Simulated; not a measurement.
```
Ir(111) / 4.5 Å / 1 layer Zn(0001) / 4.5 Å / Ir(111) under bias
1.0
     2.71487    0.00000    0.00000
    -1.35743    2.35114    0.00000
     0.00000    0.00000   67.33357
Ir Zn
22 1
Direct
  0.00000 0.00000 0.10396
  0.33333 0.66667 0.13688
  0.66667 0.33333 0.16980
  0.00000 0.00000 0.20272
  0.33333 0.66667 0.23564
  0.66667 0.33333 0.26856
  0.00000 0.00000 0.30149
  0.33333 0.66667 0.33441
  0.66667 0.33333 0.36733
  0.00000 0.00000 0.40025
  0.33333 0.66667 0.43317
  0.00000 0.00000 0.56683
  0.33333 0.66667 0.59975
  0.66667 0.33333 0.63267
  0.00000 0.00000 0.66559
  0.33333 0.66667 0.69851
  0.66667 0.33333 0.73144
  0.00000 0.00000 0.76436
  0.33333 0.66667 0.79728
  0.66667 0.33333 0.83020
  0.00000 0.00000 0.86312
  0.33333 0.66667 0.89604
  0.66667 0.33333 0.50000
# method: plane-wave DFT, PBE, PAW files; density and current solved under bias between two reservoirs (Landauer), atoms on ideal sites; PAW set soft_1
# program: unnamed code
# settings of one run: cutoff 420 eV, 8×8×1 k-mesh, Fermi-Dirac occupations, smearing width 0.1 eV, lead face Ir(111), film Zn(0001), film layers 1, gap left 4.5 Å, gap right 4.5 Å, PAW set soft 1
# cost: 2 runs, 14 min in all on 4 threads of Arm Neoverse V1, shared host (the runs of this entry)
# notes: The program’s warnings: xc potential rough in thin density. On every other k-point the current without the probe differs by up to 6.4 % (at 0.5 V), a sign, though no proof, that the mesh serves. Spin-orbit coupling is left out, which matters for Ir.
# conductance at 0 V, with the probe: 7.7e13 S/m²
# current density at 0.5 V, with the probe: 3.69e13 A/m²
# voltage drop at 0.5 V, with the probe: 0.491 V
```

[Logs are printed without paths, hosts, clocks, repeated set-up lines and the standing remarks that a program may print on its own settings, such as how far it seeks lower states.]

[Hosts, paths, dates, database ids (printed as entryN), source tags and the programs' standing remarks are cut or masked in the printed files.]
